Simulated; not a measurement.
# Mo2C monolayer: optical mode 4 Eu to Au single part against strain, fitted and tested on a withheld row

System: Mo2C monolayer, 1 C and 2 Mo in the cell. From the study “Mo2C monolayer: modes against uniaxial strain along a, the zigzag direction, with the width clamped”.

Method: DFT PBEsol, scalar-relativistic, plane waves, PAW; PAW set soft_1. Settings shared by all rows: cutoff 420 eV, 18×18×1 k-mesh. The width is clamped, so the contraction across the strain that a free sheet shows is left out. These are harmonic frequencies at zero temperature: anharmonic shifts, linewidths and thermal expansion are left out. The starting cell was built on a prototype and not taken from a measurement. The PAW files were made for PBE; the program adapts parts of them to the functional of the run, but their partial waves stay those of PBE, an approximation that was not tested in this session. Only the zone centre was solved, so an instability at another wavevector cannot show here.

Optical modes are counted from below at rest and tracked from member to member by their patterns, and modes that stay within 0.3 cm⁻¹ of each other stand once; the cell is clamped and the atoms are relaxed; all runs use 18×18×1 k points and Methfessel-Paxton smearing of 0.2 eV.

Results; the value marked ? is withheld:

| strain (%) | optical mode 4 Eu to Au single part (cm⁻¹) |
| --- | --- |
| -3 | ? |
| -2 | 647.74 |
| -1 | 651.21 |
| 0 | 648.05 |
| 1 | 640.43 |
| 2 | 629.37 |
| 3 | 616.87 |
| 4 | 604.11 |
| 5 | 591.91 |

Q: Choose a law, fit it, and give the withheld optical mode 4 Eu to Au single part (strain = -3 %).

**Law.** A mode that keeps its pattern shifts smoothly with strain, linearly at first; a cubic holds the slope and its change. In symbols, ω = c0 + c1 x + c2 x² + c3 x³, x in %, with optical mode 4 Eu to Au single part in cm⁻¹.

**Fit.** Least squares on 8 rows gives c0 = 648.078, c1 = -5.5423, c2 = -2.3477 and c3 = 0.24275.

| strain (%) | computed | fit | computed − fit |
| --- | --- | --- | --- |
| -2 | 647.74 | 647.830 | -0.090 |
| -1 | 651.21 | 651.030 | 0.180 |
| 0 | 648.05 | 648.078 | -0.028 |
| 1 | 640.43 | 640.431 | -0.001 |
| 2 | 629.37 | 629.545 | -0.175 |
| 3 | 616.87 | 616.876 | -0.006 |
| 4 | 604.11 | 603.882 | 0.228 |
| 5 | 591.91 | 592.018 | -0.108 |

At zero strain the mode shifts by -5.54 cm⁻¹, or -0.855 %, for each percent of strain.

**Prediction.** At strain = -3 % the law predicts 637.021 cm⁻¹. The computed value is 633.13 cm⁻¹, 3.891 below the prediction (0.6 % of it). The row lies beyond the fitted rows, so this is an extrapolation. The miss is 30 times the rms residual of the fit, 0.130.

So the prediction fails: the law follows the fitted rows but not this one.

Measured cost of this study's runs, whether or not they are used above (PBEsol, Mo2C, 3 atoms, k-mesh 18×18×1, cutoff 420 eV), all on 4 threads of Arm Neoverse V2, shared host:

| run | runs | wall time |
| --- | --- | --- |
| cell relaxation | 2 | 14 to 15 s each |
| DFPT phonons | 9 | 75 s to 2 min each |
| relaxation of atoms | 8 | 21 to 29 s each |

[Hosts, paths, dates, database ids (printed as entryN), source tags and the programs' standing remarks are cut or masked in the printed files.]
